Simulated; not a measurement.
## 1T-PtSeTe bilayer, AA: dipole of the cell against applied field, fitted and tested on a withheld row

System: 1T-PtSeTe bilayer, AA, 2 Te, 2 Pt and 2 Se in the cell. Cell as run: a = 3.878, b = 3.878, c = 25.712 Å, angles 90.0, 90.0, 120.0°, 6 atoms. From the study “1T-PtSeTe bilayer (AA) in a perpendicular field”.

Method: plane-wave DFT, PBE-D3(BJ), built-in PAW; response to a field along the normal, atoms held. The program's warnings: xc potential rough in thin density. There is no gap over 0.03 eV, with or without the field. The main runs have no spin polarisation; a magnetic state could lie lower and would change these results. The field series itself is without spin-orbit coupling.

Computed values, one withheld:

```
applied field (V/Å)  dipole of the cell (e·Å)
              -0.05                   -0.1061
                  0                   -0.0696
               0.05                   -0.0331
                0.1                    0.0034
                0.2                    0.0764
                0.3                         ?
```

**Question.** What dipole of the cell should the row at applied field = 0.3 V/Å hold? Fit a suitable law to the other rows.

**Law.** In a weak field the induced dipole is proportional to the field, so the points should lie on a straight line whose intercept is the permanent dipole. In symbols, p = c0 + c1 F, with dipole of the cell in e·Å.

**Fit.** Least squares on 5 rows: the means are 0.06 for F and -0.0258 for the value; the sums about the means are Sxx = 0.037 and Sxy = 0.02701. So c1 = Sxy/Sxx = 0.73 and c0 = -0.0258 − c1 × 0.06 = -0.0696.

```
applied field (V/Å)  computed       fit  computed − fit
              -0.05   -0.1061  -0.10610         0.00000
                  0   -0.0696  -0.06960         0.00000
               0.05   -0.0331  -0.03310         0.00000
                0.1    0.0034   0.00340         0.00000
                0.2    0.0764   0.07640         0.00000
```

The slope, 0.73 e Å²/V, is the response of the cell; times 14.40 eV Å it is a polarisability volume α of 10.5 Å³. Over the cell's area of 13.02 Å², 4πα/A = 10.1 Å, which in a slab model is d (1 − 1/ε).

**Prediction.** At applied field = 0.3 V/Å the law predicts 0.14940 e·Å. The computed value is 0.1495 e·Å, 0.00010 above the prediction (0.1 % of it). The row lies beyond the fitted rows, so this is an extrapolation.

Wall times in the study that this comes from, which may hold more runs than are used here (PBE-D3(BJ), TePtSe, 6 atoms, k-mesh 12×12×1, cutoff 420 eV), all on 4 threads of Intel Xeon Platinum 8375C at 2.90GHz (Ice Lake), shared host:

| run | runs | wall time |
| --- | --- | --- |
| SCF, bands and DOS | 2 | 28 to 34 s each |
| SCF and bands | 4 | 18 to 22 s each |

[Logs are printed without paths, hosts, clocks, repeated set-up lines and the standing remarks that a program may print on its own settings, such as how far it seeks lower states.]

[Hosts, paths, dates, database ids (printed as entryN), source tags and the programs' standing remarks are cut or masked in the printed files.]

[Maps of the electrostatic potential energy from the program leave out the sawtooth potential of an applied field or a dipole correction, so their vacuum need not be flat; planar profiles and work functions include it.]
